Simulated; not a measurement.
## Rh chain started as a dimerised line: one chain at several levels of theory

Aim: how far do the period, the moment and the conductance of the Rh chain started as a dimerised line depend on the functional, the datasets and spin-orbit coupling, and at what cost?

Method: DFT PBE, plane waves, PAW; relaxation of a chain's period, in the first sound run; inputs show where later runs differ.

## (1) Starting point

The cell holds 2 atoms: 2 Rh. Its edges and angles: a = 7.500 Å, b = 7.500 Å, c = 5.396 Å, α = 90.0°, β = 90.0°, γ = 90.0°. Vacuum lies along a and b. The structure's axis is c.

## (2) The relaxed wire, level PBE, cutoff 420 eV

Band widths follow the bond lengths, so the chain is relaxed first. The atoms and the third cell vector are free; the box across stays fixed as vacuum. Moments are seeded so that a magnetic state can form if it lies lower. A Fermi-Dirac smearing is set since the result may be a metal. The pressure printed is a third of the stress's trace over the whole box, vacuum included; only the stress along the axis is relaxed.

Input file input.yaml:

```yaml
crystal:
  lattice:
    - [7.5, 0.0, 0.0]
    - [0.0, 7.5, 0.0]
    - [0.0, 0.0, 5.396]
  atoms:
    - { symbol: Rh, position: [0.5, 0.5, 0.0], spin: 1.0 }
    - { symbol: Rh, position: [0.5, 0.5, 0.45], spin: 1.0 }
magnetization:
  spin_polarized: true
kpoints:
  mp_grid: { grid: [1, 1, 15] }
scf:
  occupations: { method: fermi_dirac, width: 0.05 }
hamiltonian:
  xc: pbe
relax:
  cell: { fix: [a, b, alpha, beta, gamma] }
  max_steps: 60
```

Command:

```sh
dft run input.yaml --threads 4 --pin off --max-ram 8192MiB --backend cpu --events-out ev --progress --plain --runs-dir out
```

Numbers of over 12 decimals in the logs are rounded to 6 here.

Log:

```text
Engine: dft, aarch64-unknown-linux-gnu
Pseudopotentials: kind: paw
Pseudopotential: Rh, paw, valence charge 17, recommended cutoff 420 eV (normal), Rh.paw
Functional definition: PBE
  parameter kappa = 0.804
  parameter beta = 0.066725
  exchange = pbe_x(kappa = kappa, mu = beta*pi^2/3)
  correlation = pbe_c(beta = beta)
Crystal: 2 atoms, lattice volume = 303.525 Å³
Basis set: ecut = 420 eV, 5939 PW (Γ), exchange–correlation on 108×108×80 points (8 copies of the dense FFT grid, shifted against one another)
Bands: 22, of which v1, the nominal top of the filled ones, is band 17 counted from 1 (16 counted from 0)
Symmetry: 16 space group operations
Space group: P4/mmm (ITA 123), of the structure as read, at distance tolerance 6.7e-5 Å
Magnetic group: BNS 123.339 (UNI 999), of the structure as read, at distance tolerance 6.7e-5 Å
k-points: 8 of 15
Non-local potential: Rh, projectors of the file, l = 0: 3, l = 1: 2, l = 2: 2, l = 3: 1
PAW form: soft (Blöchl's): semilocal exchange-correlation on the pseudo side does not see the compensation charge
PAW one-centre angular grid: Rh, 590 points (default); XC on 64 Gauss nodes
Initial density: superposition of atomic densities (neutral atoms: chi_scale 0, normalization atom)
Starting moments: Σ|m| = 2 μB on 2 of 2 sites
Initial wavefunctions: pseudopotential atomic-orbital guess
Functional: x = pbe(κ = 0.804, μ = 0.219515), c = pbe(β = 0.066725)
iter 1 solved again at ethr=1.52e-3 eV; its pass at ethr=3.10e-3 eV (dr2=5.17e-1 eV) is discarded
SCF iter   1: F=—  HF=-12797.864092 eV  |F-HF|=—  |Δ(HF+E_count)|=         —  Δρ=1.01e-2 (↑9.60e-3 ↓1.01e-2)  dr2=5.33e-1  dr2_m=4.69e-2  M=2.423 μB ∫|m|=2.423 μB  β_m=0.30  ethr=1.52e-3  ⟨swp⟩=1.0  Hψ=2073  notcnv=0
Mixer restart at iter 1: flushing history
preconditioner: auto → LDOS  [metal: Δε(μ)=0.003 eV  Ē_g=3.329 eV  σ=0.050 eV  W_gap=0.02  n_scr=38 (ndim 8)  ℏωp=9.0 eV  f_vac=0.686  D(μ)=14.28/eV (n_scr^D=136)]
spin=Collinear: LDOS preconditioning applied to the charge; magnetization (m = ρ↑ − ρ↓) channel mixes plain (no charge-response kernel on spin).
SCF iter   2: F=—  HF=-12797.838834 eV  |F-HF|=—  |Δ(HF+E_count)|=   2.53e-2  Δρ=7.09e-3 (↑5.70e-3 ↓7.09e-3)  dr2=1.28e-1  dr2_m=3.06e-2  M=2.455 μB ∫|m|=2.455 μB  β_m=0.46  ethr=1.52e-3  ⟨swp⟩=2.0  Hψ=461  notcnv=0
SCF iter   3: F=—  HF=-12798.286682 eV  |F-HF|=—  |Δ(HF+E_count)|=         —  Δρ=1.75e-2 (↑1.44e-2 ↓1.75e-2)  dr2=6.21e-2  dr2_m=6.43e-1  M=3.805 μB ∫|m|=3.807 μB  β_m=1.00  ethr=3.77e-4  ⟨swp⟩=2.5  Hψ=582  notcnv=0
Mixer restart at iter 3: flushing history
SCF iter   4: F=—  HF=-12798.126652 eV  |F-HF|=—  |Δ(HF+E_count)|=   1.60e-1  Δρ=1.77e-3 (↑1.58e-3 ↓1.77e-3)  dr2=6.46e-3  dr2_m=6.04e-3  M=3.935 μB ∫|m|=3.940 μB  β_m=0.46  ethr=1.47e-4  ⟨swp⟩=2.0  Hψ=712  notcnv=0
SCF iter   5: F=—  HF=-12798.128511 eV  |F-HF|=—  |Δ(HF+E_count)|=   1.86e-3  Δρ=1.47e-3 (↑8.93e-4 ↓1.47e-3)  dr2=1.62e-3  dr2_m=3.38e-3  M=3.958 μB ∫|m|=3.963 μB  β_m=0.64  ethr=1.90e-5  ⟨swp⟩=2.0  Hψ=671  notcnv=0
SCF iter   6: F=—  HF=-12798.130432 eV  |F-HF|=—  |Δ(HF+E_count)|=   1.92e-3  Δρ=1.02e-3 (↑4.32e-4 ↓1.02e-3)  dr2=6.62e-4  dr2_m=1.21e-3  M=3.965 μB ∫|m|=3.971 μB  β_m=0.82  ethr=4.76e-6  ⟨swp⟩=2.1  Hψ=521  notcnv=0
SCF iter   7: F=—  HF=-12798.131814 eV  |F-HF|=—  |Δ(HF+E_count)|=   1.38e-3  Δρ=4.71e-4 (↑6.96e-5 ↓4.71e-4)  dr2=2.58e-4  dr2_m=1.60e-4  M=3.973 μB ∫|m|=3.980 μB  β_m=0.91  ethr=1.95e-6  ⟨swp⟩=2.1  Hψ=605  notcnv=0
SCF iter   8: F=—  HF=-12798.131958 eV  |F-HF|=—  |Δ(HF+E_count)|=   1.43e-4  Δρ=8.31e-5 (↑8.31e-5 ↓5.40e-5)  dr2=3.17e-5  dr2_m=5.53e-6  M=3.973 μB ∫|m|=3.980 μB  β_m=0.92  ethr=7.60e-7  ⟨swp⟩=2.0  Hψ=610  notcnv=0
SCF iter   9: F=—  HF=-12798.131908 eV  |F-HF|=—  |Δ(HF+E_count)|=   4.93e-5  Δρ=7.24e-5 (↑2.23e-5 ↓7.24e-5)  dr2=8.81e-6  dr2_m=4.27e-6  M=3.972 μB ∫|m|=3.979 μB  β_m=0.94  ethr=9.33e-8  ⟨swp⟩=2.0  Hψ=580  notcnv=0
SCF iter  10: F=—  HF=-12798.131911 eV  |F-HF|=—  |Δ(HF+E_count)|=   2.66e-6  Δρ=3.99e-5 (↑7.23e-6 ↓3.99e-5)  dr2=1.70e-6  dr2_m=1.06e-6  M=3.972 μB ∫|m|=3.979 μB  β_m=0.97  ethr=2.59e-8  ⟨swp⟩=2.2  Hψ=546  notcnv=0
SCF iter  11: F=—  HF=-12798.131912 eV  |F-HF|=—  |Δ(HF+E_count)|=   1.28e-6  Δρ=6.75e-6 (↑2.70e-6 ↓6.75e-6)  dr2=4.66e-8  dr2_m=3.08e-8  M=3.972 μB ∫|m|=3.979 μB  β_m=0.98  ethr=5.00e-9  ⟨swp⟩=2.0  Hψ=613  notcnv=0
SCF iter  12: F=-12798.131912 eV  HF=-12798.131912 eV  |F-HF|=4.39e-9  |Δ(HF+E_count)|=   6.63e-8  Δρ=2.16e-6 (↑7.53e-7 ↓2.16e-6)  dr2=5.67e-9  dr2_m=3.90e-9  M=3.971 μB ∫|m|=3.979 μB  ethr=1.37e-10  ⟨swp⟩=2.0  Hψ=1244  notcnv=0
SCF 1 converged in 12 iterations: F = -12798.131912 eV  dr2 = 5.67e-9
  greatest PAW one-centre occupation: 1.000 electrons in one spin orbital (limit 2), on the Rh atom at site 1 (counted from 0), in its partial waves of l = 0
relax step   1: F+E_penalty+E_count = -12798.13191240 eV  Δ(F+E_penalty+E_count) = +0.000e0 eV  max|allowed force component| = 6.700e-1 eV/Å  Δτ_max = 0.0000 Å  P = -1.268 GPa  Ω = 303.525 Å³  fix = [a, b, alpha, beta, gamma]  reactions: a -0.155, b -0.155 GPa  (12 SCF iters, dr2 threshold 1.00e-7 eV, accepted)
Crystal: 2 atoms, lattice volume = 288.670 Å³
Basis set: ecut = 420 eV, 5689 PW (Γ), exchange–correlation on 108×108×80 points (8 copies of the dense FFT grid, shifted against one another)
Initial density: handed on by an earlier stage of this run
Starting moments: Σ|m| = 2 μB on 2 of 2 sites; this step starts from the density that it was given
Initial wavefunctions: those handed on with the density
iter 1 solved again at ethr=4.13e-5 eV; its pass at ethr=3.10e-3 eV (dr2=1.40e-2 eV) is discarded
SCF iter   1: F=—  HF=-12798.399952 eV  |F-HF|=—  |Δ(HF+E_count)|=         —  Δρ=2.63e-3 (↑1.89e-3 ↓2.63e-3)  dr2=1.46e-2  dr2_m=8.71e-3  M=3.788 μB ∫|m|=3.795 μB  β_m=0.30  ethr=4.13e-5  ⟨swp⟩=1.1  Hψ=2099  notcnv=0
preconditioner: auto → LDOS  [metal: Δε(μ)=0.007 eV  Ē_g=3.796 eV  σ=0.050 eV  W_gap=0.04  n_scr=38 (ndim 8)  ℏωp=9.3 eV  f_vac=0.702  D(μ)=7.66/eV (n_scr^D=46)]
spin=Collinear: LDOS preconditioning applied to the charge; magnetization (m = ρ↑ − ρ↓) channel mixes plain (no charge-response kernel on spin).
SCF iter   2: F=—  HF=-12798.396896 eV  |F-HF|=—  |Δ(HF+E_count)|=   3.06e-3  Δρ=1.84e-3 (↑1.00e-3 ↓1.84e-3)  dr2=4.75e-3  dr2_m=3.55e-3  M=3.807 μB ∫|m|=3.814 μB  β_m=0.52  ethr=4.13e-5  ⟨swp⟩=1.0  Hψ=352  notcnv=0
SCF iter   3: F=—  HF=-12798.397842 eV  |F-HF|=—  |Δ(HF+E_count)|=   9.46e-4  Δρ=7.88e-4 (↑1.92e-4 ↓7.88e-4)  dr2=8.97e-4  dr2_m=4.59e-4  M=3.828 μB ∫|m|=3.836 μB  β_m=0.59  ethr=1.40e-5  ⟨swp⟩=2.4  Hψ=525  notcnv=0
[...]
relax step   5: F+E_penalty+E_count = -12799.34053362 eV  Δ(F+E_penalty+E_count) = -2.058e-1 eV  max|allowed force component| = 1.930e-1 eV/Å  Δτ_max = 0.0950 Å  P = -0.534 GPa  Ω = 255.867 Å³  energy of the carried Pulay correction = +2.849e-3 eV  fix = [a, b, alpha, beta, gamma]  reactions: a -0.151, b -0.151 GPa  (10 SCF iters, dr2 threshold 2.00e-7 eV, accepted)
[...]
relax step   6: F+E_penalty+E_count = -12799.35401150 eV  Δ(F+E_penalty+E_count) = -1.348e-2 eV  max|allowed force component| = 5.382e-3 eV/Å  Δτ_max = 0.0064 Å  P = +0.097 GPa  Ω = 250.949 Å³  energy of the carried Pulay correction = +3.170e-3 eV  fix = [a, b, alpha, beta, gamma]  reactions: a -0.152, b -0.152 GPa  (10 SCF iters, dr2 threshold 2.00e-7 eV, accepted)
[...]
relax step   7: F+E_penalty+E_count = -12799.35649054 eV  Δ(F+E_penalty+E_count) = -2.479e-3 eV  max|allowed force component| = 4.597e-4 eV/Å  Δτ_max = 0.0002 Å  P = -0.120 GPa  Ω = 252.513 Å³  energy of the carried Pulay correction = +3.067e-3 eV  fix = [a, b, alpha, beta, gamma]  reactions: a -0.151, b -0.151 GPa  (9 SCF iters, dr2 threshold 2.00e-7 eV, accepted)
[...]
relax step   8: F+E_penalty+E_count = -12799.35652613 eV  Δ(F+E_penalty+E_count) = -3.559e-5 eV  max|allowed force component| = 5.495e-5 eV/Å  Δτ_max = 0.0000 Å  P = -0.102 GPa  Ω = 252.373 Å³  energy of the carried Pulay correction = +3.077e-3 eV  fix = [a, b, alpha, beta, gamma]  reactions: a -0.151, b -0.151 GPa  (6 SCF iters, dr2 threshold 8.55e-9 eV, accepted)
Basis set: ecut = 420 eV, 4975 PW (Γ), exchange–correlation on 108×108×60 points (8 copies of the dense FFT grid, shifted against one another)
Initial wavefunctions: pseudopotential atomic-orbital guess (no wavefunctions were taken with the density)
iter 1 solved again at ethr=6.01e-7 eV; its pass at ethr=3.10e-3 eV (dr2=2.04e-4 eV) is discarded
SCF iter   1: F=—  HF=-12799.350369 eV  |F-HF|=—  |Δ(HF+E_count)|=         —  Δρ=2.37e-4 (↑2.08e-4 ↓2.37e-4)  dr2=8.79e-5  dr2_m=2.85e-6  M=0.482 μB ∫|m|=0.494 μB  β_m=0.65  ethr=6.01e-7  ⟨swp⟩=3.1  Hψ=2495  notcnv=0
preconditioner: auto → LDOS  [metal: Δε(μ)=0.039 eV  Ē_g=4.460 eV  σ=0.050 eV  W_gap=0.19  n_scr=8 (ndim 8)  ℏωp=9.9 eV  f_vac=0.703  D(μ)=6.14/eV (n_scr^D=38)]
spin=Collinear: LDOS preconditioning applied to the charge; magnetization (m = ρ↑ − ρ↓) channel mixes plain (no charge-response kernel on spin).
SCF iter   2: F=—  HF=-12799.350090 eV  |F-HF|=—  |Δ(HF+E_count)|=   2.79e-4  Δρ=6.65e-5 (↑6.05e-5 ↓6.65e-5)  dr2=5.31e-6  dr2_m=3.30e-6  M=0.486 μB ∫|m|=0.498 μB  β_m=0.48  ethr=2.59e-7  ⟨swp⟩=2.2  Hψ=630  notcnv=0
SCF iter   3: F=—  HF=-12799.350097 eV  |F-HF|=—  |Δ(HF+E_count)|=   7.09e-6  Δρ=4.19e-5 (↑3.81e-5 ↓4.19e-5)  dr2=1.69e-6  dr2_m=1.85e-6  M=0.486 μB ∫|m|=0.498 μB  β_m=0.74  ethr=1.56e-8  ⟨swp⟩=2.0  Hψ=457  notcnv=0
SCF iter   4: F=—  HF=-12799.350102 eV  |F-HF|=—  |Δ(HF+E_count)|=   5.28e-6  Δρ=2.05e-5 (↑8.96e-6 ↓2.05e-5)  dr2=2.63e-7  dr2_m=4.44e-7  M=0.488 μB ∫|m|=0.500 μB  β_m=0.87  ethr=4.96e-9  ⟨swp⟩=2.0  Hψ=552  notcnv=0
SCF iter   5: F=—  HF=-12799.350103 eV  |F-HF|=—  |Δ(HF+E_count)|=   3.26e-7  Δρ=6.87e-6 (↑4.63e-6 ↓6.87e-6)  dr2=6.17e-8  dr2_m=5.16e-8  M=0.489 μB ∫|m|=0.501 μB  β_m=0.84  ethr=7.73e-10  ⟨swp⟩=2.0  Hψ=612  notcnv=0
SCF iter   6: F=—  HF=-12799.350103 eV  |F-HF|=—  |Δ(HF+E_count)|=   7.02e-8  Δρ=1.48e-6 (↑1.48e-6 ↓9.28e-7)  dr2=4.69e-9  dr2_m=1.59e-9  M=0.489 μB ∫|m|=0.501 μB  β_m=0.87  ethr=1.82e-10  ⟨swp⟩=2.0  Hψ=604  notcnv=0
SCF iter   7: F=—  HF=-12799.350103 eV  |F-HF|=—  |Δ(HF+E_count)|=   8.96e-9  Δρ=5.70e-7 (↑3.62e-7 ↓5.70e-7)  dr2=8.41e-10  dr2_m=2.08e-10  M=0.489 μB ∫|m|=0.501 μB  β_m=0.94  ethr=1.38e-11  ⟨swp⟩=2.0  Hψ=494  notcnv=0
SCF iter   8: F=—  HF=-12799.350103 eV  |F-HF|=—  |Δ(HF+E_count)|=   2.14e-9  Δρ=1.11e-7 (↑5.35e-8 ↓1.11e-7)  dr2=2.12e-11  dr2_m=1.05e-11  M=0.489 μB ∫|m|=0.501 μB  β_m=0.87  ethr=2.47e-12  ⟨swp⟩=2.4  Hψ=548  notcnv=0
SCF iter   9: F=—  HF=-12799.350103 eV  |F-HF|=—  |Δ(HF+E_count)|=  7.82e-11  Δρ=4.28e-8 (↑4.28e-8 ↓3.99e-8)  dr2=8.38e-12  dr2_m=2.12e-12  M=0.489 μB ∫|m|=0.501 μB  β_m=0.67  ethr=1.00e-12  ⟨swp⟩=2.0  Hψ=451  notcnv=0
SCF iter  10: F=-12799.350103 eV  HF=-12799.350103 eV  |F-HF|=7.28e-12  |Δ(HF+E_count)|=  1.09e-11  Δρ=3.81e-8 (↑1.66e-8 ↓3.81e-8)  dr2=1.65e-12  dr2_m=1.45e-12  M=0.489 μB ∫|m|=0.501 μB  ethr=1.00e-12  ⟨swp⟩=4.0  Hψ=1460  notcnv=0
SCF 9 converged in 10 iterations: F = -12799.350103 eV  dr2 = 1.65e-12
relax step   9: F+E_penalty+E_count = -12799.35010272 eV  Δ(F+E_penalty+E_count) = +6.423e-3 eV  max|allowed force component| = 6.326e-5 eV/Å  Δτ_max = 0.0000 Å  P = -0.104 GPa  Ω = 252.373 Å³  fix = [a, b, alpha, beta, gamma]  reactions: a -0.153, b -0.153 GPa  stress off target by 6.63e-3 GPa on what of the cell is left free  SCF on the basis re-selected at this cell (its energy is not comparable with the rows above)  (10 SCF iters)
basis re-selected at this cell: Δ(F+E_penalty+E_count) = +6.423e-3 eV, ΔP = -0.002 GPa vs the last step (what re-selecting the basis moved, of the pressure what is left beyond the Pulay correction that the steps carried, after the strain that the cell walked since its last selection, with what the two solves' SCF thresholds leave and, on support functions, any second-order correction that the steps lacked; it is no measure of the basis error at this ecutwfc). The dense FFT grid was sized anew with the basis: this SCF ran on 54×54×30 points, the steps before it on 54×54×40, so part of this shift can come from that change (see relax.cell in the input reference). [rest of the remark cut]
SCF converged after 10 iterations
Magnetization: 0.4891 μB (17.2446 up, 16.7554 down)
Absolute magnetization: 0.4912 μB (∫|ρ↑−ρ↓|, with the PAW one-centre terms)
Spin contamination: 0.0019 ħ² per cell (⟨S²⟩ above its minimum at these occupations)
Per-site moments (μB) at R_I (Å): [(0.186169, 0.925367), (0.186169, 0.925367)]
Free energy (F): -12799.350103 eV
Harris-Foulkes:  -12799.350103 eV  (|F-HF|=7.28e-12)
Internal energy: -12799.301159 eV  (E = F + TS)
E sigma→0 (E₀):  -12799.325631 eV
Entropy (-TS):   -0.048944 eV (-24.472 meV/atom)
Fermi energy:    -2.314594 eV
--- Per-component energies (eV) ---
  E_band       = -970.453569
  E_kinetic    = 1146.827783
  E_local      = -10733.539464  (includes V_loc(G=0)·N_el)
  E_nonlocal   = 721.523354
  E_hartree    = 4496.322677
  E_xc         = -436.725160
  E_vxc        = -547.058678  (∫ρ·V_xc dr)
  E_paw        = -7179.276579  (= ΣΔE_a)
  E_vpaw       = -550.853596  (= ΣTr[D̂ρ^β])
  E_aug_tail   = 0.001816  (compensation charges beyond the density's cutoff)
  E_ewald      = -814.435586
  E_smearing   = -0.048944  (= −TS)
  E_closure    = -0.000000  (closes the sum)
  Σ components = -12799.350103   (vs F -12799.350103, Δ=0.00e0)
--- Forces (eV/Å), atoms counted from 1 ---
  atom   1  Rh     0.00000000     0.00000000     0.00006326
  atom   2  Rh     0.00000000    -0.00000000    -0.00006326
  max |Σ_I F_I| component: 0.00e0 eV/Å
--- Stress (GPa, compression-positive) ---
       -0.152586       0.000000       0.000000
        0.000000      -0.152586       0.000000
        0.000000       0.000000      -0.006628
  P = ⅓ Tr σ = -0.1039 GPa (-1.039 kbar)
--- Relaxed structure (8 steps of the walk, 8 accepted, 1 SCFs on fresh bases) ---
  F+E_penalty+E_count = -12799.35010272 eV   max|allowed force component| = 6.326e-5 eV/Å   (the final SCF, on the basis selected at the relaxed cell)
  cell:  # Å, volume = 252.3731 Å³
    - [7.5, 0.0, 0.0]
    - [0.0, 7.5, 0.0]
    - [0.0, 0.0, 4.486633]
  atoms:
    - { symbol: Rh, position: [0.5, 0.5, -0.025000] }
    - { symbol: Rh, position: [0.5, 0.5, 0.475000] }
```

It took 19 s on 4 threads of Arm Neoverse V2, shared host; peak memory 0.57 GiB.

The steps of the relaxation:

```
step  energy less that of the first step (eV)  largest force component (eV/Å)  pressure (GPa)  volume (Å³)
   1                                   0.0000                          0.6700           -1.27       303.53
   2                                  -0.2669                          0.2314           -0.87       288.67
   3                                  -0.8017                          0.3777           -1.78       273.51
   4                                  -1.0028                          2.4349           -0.37       258.68
   5                                  -1.2086                          0.1930           -0.53       255.87
   6                                  -1.2221                          0.0054            0.10       250.95
   7                                  -1.2246                          0.0005           -0.12       252.51
   8                                  -1.2246                          0.0001           -0.10       252.37
  9*                                  -1.2182                          0.0001           -0.10       252.37
```

Relaxation steps marked * repeat the geometry before them on a plane-wave basis chosen anew for their cell, so energy and pressure can jump there.

Forces are held to the 16 operations that the run works with; a distortion that breaks them can't arise in this run.

```
cell as run  before  after   change
      c (Å)   5.396  4.487  -16.9 %
```

The atoms that moved most (Å, along periodic axes as changes of fractional coordinates times the final cell, across vacuum about the mean position):

```
atom     dx     dy      dz  length
 Rh1  0.000  0.000  -0.112   0.112
 Rh2  0.000  0.000   0.112   0.112
```

Final coordinates:

```xyz
2
Lattice="7.5000 0.0000 0.0000 0.0000 7.5000 0.0000 0.0000 0.0000 4.4866" Properties=species:S:1:pos:R:3
Rh    3.7500    3.7500   -0.1122
Rh    3.7500    3.7500    2.1312
```

This step gave:

| Item | Value |
| --- | --- |
| energy at zero smearing | -12799.3256 eV |
| total moment | 0.4891 μB |
| absolute moment | 0.4912 μB |
| cell length along the wire | 4.487 Å |

Site moment by atom:

```
atom  site moment (μB)
 Rh1             0.186
 Rh2             0.186
```

The cell's length comes to 4.487 Å with an absolute moment of 0.49 μB a cell. The two atoms stand evenly on a line, so the true period is half of it. That is -17 % against the start, more than a small adjustment.

[end of part 1 of 4]

[Logs are printed without paths, hosts, clocks, repeated set-up lines and the standing remarks that a program may print on its own settings, such as how far it seeks lower states.]

[Hosts, paths, dates, database ids (printed as entryN), source tags and the programs' standing remarks are cut or masked in the printed files.]
